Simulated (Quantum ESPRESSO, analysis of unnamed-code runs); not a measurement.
# C (Fd-3m):N-V-N (0), vertical and relaxed excitation energies (Quantum ESPRESSO), part 2 of 2

What does it cost to excite N-V-N (0) in C (Fd-3m), and how much of it does the lattice take up? Model: a cell of 64 host atoms with 1 site emptied and 2 N put on sites of the host.

Quantum ESPRESSO 7.5; Quantum ESPRESSO plane-wave DFT, PBE, GBRV 1.5 PBE potentials; Delta-SCF excited state of a defect supercell.

So far: The structure; Relaxation of the ground state.

## (3) Relaxation with one electron moved

Level of this step: Quantum ESPRESSO plane-wave DFT, PBE, GBRV 1.5 PBE potentials; Delta-SCF by typed occupations, relaxation of all atoms (Quantum ESPRESSO).

With occupations typed band by band, the forces are those of the excited state. The program orders bands by energy in each iteration, so the occupations follow the order, not the orbital.

One spin-up electron is taken from band 127 and put into band 128; the levels lie 0.97 eV apart.

pw.in reads:

```
&CONTROL
  calculation = 'relax'
  prefix = 'pwscf'
  outdir = './tmp'
  pseudo_dir = './pseudo'
  tprnfor = .true.
  disk_io = 'low'
  nstep = 90
  forc_conv_thr = 0.00047
  etot_conv_thr = 0.0001
/
&SYSTEM
  ibrav = 0
  nat = 63
  ntyp = 2
  ecutwfc = 45
  ecutrho = 360
  nbnd = 135
  occupations = 'from_input'
  nspin = 2
  starting_magnetization(1) = 0.125
  starting_magnetization(2) = 0.1
  nosym = .true.
/
&ELECTRONS
  conv_thr = 6d-08
  electron_maxstep = 140
  mixing_beta = 0.25
  startingpot = 'file'
  startingwfc = 'file'
/
&IONS
  ion_dynamics = 'bfgs'
/
ATOMIC_SPECIES
C     12.0110 c_pbe_v1.2.uspp.F.UPF
N     14.0070 n_pbe_v1.2.uspp.F.UPF
CELL_PARAMETERS angstrom
   7.1418918431    0.0000000000    0.0000000000
   0.0000000000    7.1418918431    0.0000000000
   0.0000000000    0.0000000000    7.1418918431
ATOMIC_POSITIONS crystal
C     -0.0007012490   -0.0001459906   -0.0001736909
C      0.0006437233    0.2507260019    0.2507061679
[... 13 atom lines left out ...]
N      0.3625319571    0.3625125869    0.6371608359
[... 6 atom lines left out ...]
N      0.3625262878    0.6371502324    0.3625221642
[... 10 atom lines left out ...]
C      0.4991291016    0.2570103454    0.2569613802
[... 3 atom lines left out ...]
C      0.6387011135    0.3703527338    0.3702871133
[... 18 atom lines left out ...]
C      0.4991181344    0.7427198612    0.7426825895
[... 2 atom lines left out ...]
C      0.6386843800    0.6293847475    0.6293425195
[... 2 atom lines left out ...]
C      0.8757309511    0.8757888945    0.6242392438
K_POINTS gamma
OCCUPATIONS
1 1 1 1 1 1 1 1 1 1
1 1 1 1 1 1 1 1 1 1
1 1 1 1 1 1 1 1 1 1
1 1 1 1 1 1 1 1 1 1
1 1 1 1 1 1 1 1 1 1
1 1 1 1 1 1 1 1 1 1
1 1 1 1 1 1 1 1 1 1
1 1 1 1 1 1 1 1 1 1
1 1 1 1 1 1 1 1 1 1
1 1 1 1 1 1 1 1 1 1
1 1 1 1 1 1 1 1 1 1
1 1 1 1 1 1 1 1 1 1
1 1 1 1 1 1 0 1 0 0
0 0 0 0 0

1 1 1 1 1 1 1 1 1 1
1 1 1 1 1 1 1 1 1 1
1 1 1 1 1 1 1 1 1 1
1 1 1 1 1 1 1 1 1 1
1 1 1 1 1 1 1 1 1 1
1 1 1 1 1 1 1 1 1 1
1 1 1 1 1 1 1 1 1 1
1 1 1 1 1 1 1 1 1 1
1 1 1 1 1 1 1 1 1 1
1 1 1 1 1 1 1 1 1 1
1 1 1 1 1 1 1 1 1 1
1 1 1 1 1 1 1 1 1 1
1 1 1 1 1 1 1 0 0 0
0 0 0 0 0
```

Started as:

```bash
> OMP_NUM_THREADS=1 mpirun -n 4 pw.x -in pw.in > pw.out
```

Log:

```text
[shortened: banners, details of potentials and solvers, and blank lines are left out]
[banner, memory and clock lines left out]
     gamma-point specific algorithms are used
     bravais-lattice index     =            0
     lattice parameter (alat)  =      13.4962  a.u.
     unit-cell volume          =    2458.3086 (a.u.)^3
     number of atoms/cell      =           63
     number of atomic types    =            2
     number of electrons       =       254.00
     number of Kohn-Sham states=          135
     kinetic-energy cutoff     =      45.0000  Ry
     charge density cutoff     =     360.0000  Ry
     scf convergence threshold =      6.0E-08
     mixing beta               =       0.2500
     number of iterations used =            8  plain     mixing
     energy convergence thresh.=      1.0E-04
     force convergence thresh. =      4.7E-04
     Exchange-correlation= SLA  PW   PBE  PBE
                           (   1   4   3   4   0   0   0)
     nstep                     =           90
     crystal axes: (cart. coord. in units of alat)
               a(1) = (   1.000000   0.000000   0.000000 )
               a(2) = (   0.000000   1.000000   0.000000 )
               a(3) = (   0.000000   0.000000   1.000000 )
     PseudoPot. # 1 for C  read from file:
     c_pbe_v1.2.uspp.F.UPF
     Pseudo is Ultrasoft + core correction, Zval =  4.0
     PseudoPot. # 2 for N  read from file:
     n_pbe_v1.2.uspp.F.UPF
     Pseudo is Ultrasoft + core correction, Zval =  5.0
     atomic species   valence    mass     pseudopotential
     C                 4.00    12.01100     C ( 1.00)
     N                 5.00    14.00700     N ( 1.00)
     Starting magnetic structure
     atomic species   magnetization
     C               0.125
     N               0.100
     No symmetry found
     site n.     atom                  positions (alat units)
         1        C      tau(   1) = (  -0.0007012  -0.0001460  -0.0001737  )
[...]
number of k points=     1
                       cart. coord. in units 2pi/alat
        k(    1) = (   0.0000000   0.0000000   0.0000000), wk =   1.0000000
     Dense  grid:   141621 G-vectors     FFT dimensions: (  81,  81,  81)
     Smooth grid:    50189 G-vectors     FFT dimensions: (  60,  60,  60)
     Occupations read from input
      Spin-up
        1.0000   1.0000   1.0000   1.0000   1.0000   1.0000   1.0000   1.0000
[...]
Spin-down
        1.0000   1.0000   1.0000   1.0000   1.0000   1.0000   1.0000   1.0000
[...]
Generating pointlists ...
     new r_m :   0.0851 (alat units)  1.1482 (a.u.) for type    1
     new r_m :   0.0851 (alat units)  1.1482 (a.u.) for type    2
     The initial density is read from file :
     ./tmp/pwscf.save/charge-density
     Self-consistent Calculation
     iteration #  1     ecut=    45.00 Ry     beta= 0.25
     total energy              =    -739.76540972 Ry
     estimated scf accuracy    <       0.03905527 Ry
     total magnetization       =     0.00 Bohr mag/cell
[...]
iteration # 10     ecut=    45.00 Ry     beta= 0.25
[...]
k = 0.0000 0.0000 0.0000 (  6267 PWs)   bands (ev):
    -8.6263  -7.1638  -6.8103  -6.2163  -6.2145  -6.1094  -5.9027  -5.0735
[...]
k = 0.0000 0.0000 0.0000 (  6267 PWs)   bands (ev):
    -8.6392  -7.2079  -6.8390  -6.2183  -6.2175  -6.0980  -5.9007  -5.0949
[...]
highest occupied, lowest unoccupied level (ev):    14.3718   14.2709
!    total energy              =    -739.78745195 Ry
     estimated scf accuracy    <          5.5E-11 Ry
[...]
total magnetization       =     0.00 Bohr mag/cell
     absolute magnetization    =     1.12 Bohr mag/cell
     convergence has been achieved in  10 iterations
     Forces acting on atoms (cartesian axes, Ry/au):
     atom    1 type  1   force =    -0.00015488    0.00000148    0.00000124
[...]
Total force =     0.002510     Total SCF correction =     0.000024
[...]
bfgs converged in   7 scf cycles and   6 bfgs steps
[...]
End of BFGS Geometry Optimization
     Final energy             =    -739.7874519506 Ry
[...]
ATOMIC_POSITIONS (crystal)
C               -0.0009468891       -0.0001471121       -0.0001727674
```

Relaxation path:

```
step  energy less that of the first step (eV)
   0                                   0.0000
   1                                  -0.1025
   2                                  -0.1487
   3                                  -0.1715
   4                                  -0.1749
   5                                  -0.1764
   6                                  -0.1766
```

The atoms that moved most (Å):

```
atom      dx      dy      dz  length
 C38  -0.010  -0.053  -0.052   0.075
 C60  -0.010   0.053   0.053   0.075
 C34   0.013  -0.034  -0.034   0.050
 C57   0.014   0.034   0.034   0.050
 C37  -0.007  -0.014  -0.014   0.021
 C61  -0.007   0.014   0.014   0.021
 N16   0.019   0.005  -0.005   0.020
 N23   0.019  -0.004   0.004   0.020
```

First to last step the energy falls by 0.177 eV; the largest move, 0.08 Å, is that of C38 and 1 other atom alike.

## (4) Single points along the line

The straight line between the two minima reduces the change of structure to one coordinate; points past both ends test how harmonic the wells are.

R(λ) = R₀ + λ (R₁ − R₀), centre of mass held: λ = 0 is the minimum of the ground state, λ = 1 that of the excited state. One of the runs, excited state at λ = 0:

Changes to pw.in since step 3:

```diff
@@ -1,3 +1,3 @@
 &CONTROL
-  calculation = 'relax'
+  calculation = 'scf'
   prefix = 'pwscf'
@@ -7,5 +7,2 @@
   disk_io = 'low'
-  nstep = 90
-  forc_conv_thr = 0.00047
-  etot_conv_thr = 0.0001
 /
@@ -30,5 +27,2 @@
   startingwfc = 'file'
-/
-&IONS
-  ion_dynamics = 'bfgs'
 /
```

Log:

```text
[shortened: banners, details of potentials and solvers, and blank lines are left out]
[banner, memory and clock lines left out]
     gamma-point specific algorithms are used
     bravais-lattice index     =            0
     lattice parameter (alat)  =      13.4962  a.u.
     unit-cell volume          =    2458.3086 (a.u.)^3
     number of atoms/cell      =           63
     number of atomic types    =            2
     number of electrons       =       254.00
     number of Kohn-Sham states=          135
     kinetic-energy cutoff     =      45.0000  Ry
     charge density cutoff     =     360.0000  Ry
     scf convergence threshold =      6.0E-08
     mixing beta               =       0.2500
     number of iterations used =            8  plain     mixing
     Exchange-correlation= SLA  PW   PBE  PBE
                           (   1   4   3   4   0   0   0)
     crystal axes: (cart. coord. in units of alat)
               a(1) = (   1.000000   0.000000   0.000000 )
[...]
total energy              =    -739.64801837 Ry
     estimated scf accuracy    <       1.09999125 Ry
     total magnetization       =     0.00 Bohr mag/cell
[...]
iteration # 11     ecut=    45.00 Ry     beta= 0.25
[...]
k = 0.0000 0.0000 0.0000 (  6267 PWs)   bands (ev):
    -8.6437  -7.2295  -6.8360  -6.2286  -6.1912  -6.0630  -5.8977  -5.0951
[...]
k = 0.0000 0.0000 0.0000 (  6267 PWs)   bands (ev):
    -8.6594  -7.2781  -6.8676  -6.2337  -6.1929  -6.0532  -5.8956  -5.1176
[...]
highest occupied, lowest unoccupied level (ev):    14.2134   14.1133
!    total energy              =    -739.77446856 Ry
     estimated scf accuracy    <       0.00000004 Ry
[...]
total magnetization       =    -0.00 Bohr mag/cell
     absolute magnetization    =     1.20 Bohr mag/cell
     convergence has been achieved in  11 iterations
     Forces acting on atoms (cartesian axes, Ry/au):
     atom    1 type  1   force =     0.00120308    0.00000600    0.00000264
[...]
Total force =     0.118376     Total SCF correction =     0.000315
```

Energies over each state's relaxed minimum (eV):

```
   λ  Q (amu½ Å)  excited state  ground state
-0.4      -0.205         0.3428        0.0190
   0       0.000         0.1766        0.0000
 0.5       0.257         0.0447        0.0318
   1       0.514         0.0000        0.1295
 1.4       0.719         0.0294        0.2586
```

## (5) Configuration-coordinate diagram

Each curve is fitted by a parabola E = ½ Ω² Q² through its minimum; S = relaxation energy / ħΩ.

ΔQ = 0.514 amu½ Å, ΔR = 0.148 Å, modal mass 12.1 amu.

```
        state  ħΩ (meV)  relaxation energy (eV)     S  largest miss (meV)
excited state      74.5                   0.177  2.37                 1.3
 ground state      64.5                   0.130  2.01                 2.0
```

## (6) What came out

| Quantity | Value |
| --- | --- |
| relaxed excitation energy (PBE) | 0.81 eV |
| vertical energy up | 0.99 eV |
| vertical energy down | 0.68 eV |
| ΔQ | 0.51 amu½ Å |
| Huang–Rhys factor on the line (ground state) | 2.0 |

**Reading.** The relaxed excitation costs 0.81 eV, with vertical energies of 0.99 eV up and 0.68 eV down. From the minimum of the ground state to that of the excited state the largest moves are about 0.08 Å, by 2 C atoms, 1.6 Å from the defect's centre. The vertical energy up is 0.02 eV above the difference of the two Kohn–Sham levels. Both levels gather near the centre or stand apart from the bands in the table of levels, so this is read as a transition between defect levels. At zero moment the determinant mixes singlet and triplet, so the singlet lies higher. No dipole was computed. Other multiplets of this configuration, such as singlets, are out of reach. Limits: one start from small random displacements, which can miss a deeper distorted minimum; one cell of 63 atoms at the zone centre, images 7.1 Å apart; that one point can miss the host's band edges, so a level near an edge may be bound by the sampling alone; PBE makes the gap too small and tends to spread out bound carriers.

[Logs are printed without paths, hosts, clocks, repeated set-up lines and the standing remarks that a program may print on its own settings, such as how far it seeks lower states.]

[Hosts, paths, dates, database ids (printed as entryN), source tags and the programs' standing remarks are cut or masked in the printed files.]
